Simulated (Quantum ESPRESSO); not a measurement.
# Dipole at the next field: honeycomb AlAs, 1 layer

Method. Quantum ESPRESSO 7.5, LDA, GBRV ultrasoft; sawtooth field along the normal with dipole correction, ions clamped, threshold 1e-9 Ry; cell area 14.254 Å².

```
field (V/Å)  dipole (e Å a cell)
          0              0.06296
        0.1              0.08869
        0.2              0.11440
```

**Question.** What is the dipole at 0.3 V/Å, and what electrostatic thickness 4πα/A follows from the rows?

**Worked estimate.** The slope is (0.11440 − (0.06296))/0.2 = 0.2572 e Å²/V, so 4πα/A = 180.95 × 0.2572/14.254 = 3.27 Å. Linear response gives p = 0.06296 + 0.2572 × (0.3) = 0.14012 e Å; a parabola through the three rows gives 0.14009.

**Check.** p = 0.14020 e Å. The line misses by 0.1 % of the induced dipole and the parabola by 0.1 %. The response is linear over this range.

**Limits.** Electrons alone respond; local and semilocal functionals tend to overscreen.

Wall times in the study that this comes from, which may hold more runs than are used here (Quantum ESPRESSO's pw.x, SCF, LDA, AlAs, 2 atoms, k-mesh 12×12×1, cutoff 40 Ry): 4 runs, 21 to 26 s each, on 4 MPI ranks of Intel Xeon 6975P-C (Granite Rapids), shared host.

[Logs are printed without paths, hosts, clocks, repeated set-up lines and the standing remarks that a program may print on its own settings, such as how far it seeks lower states.]
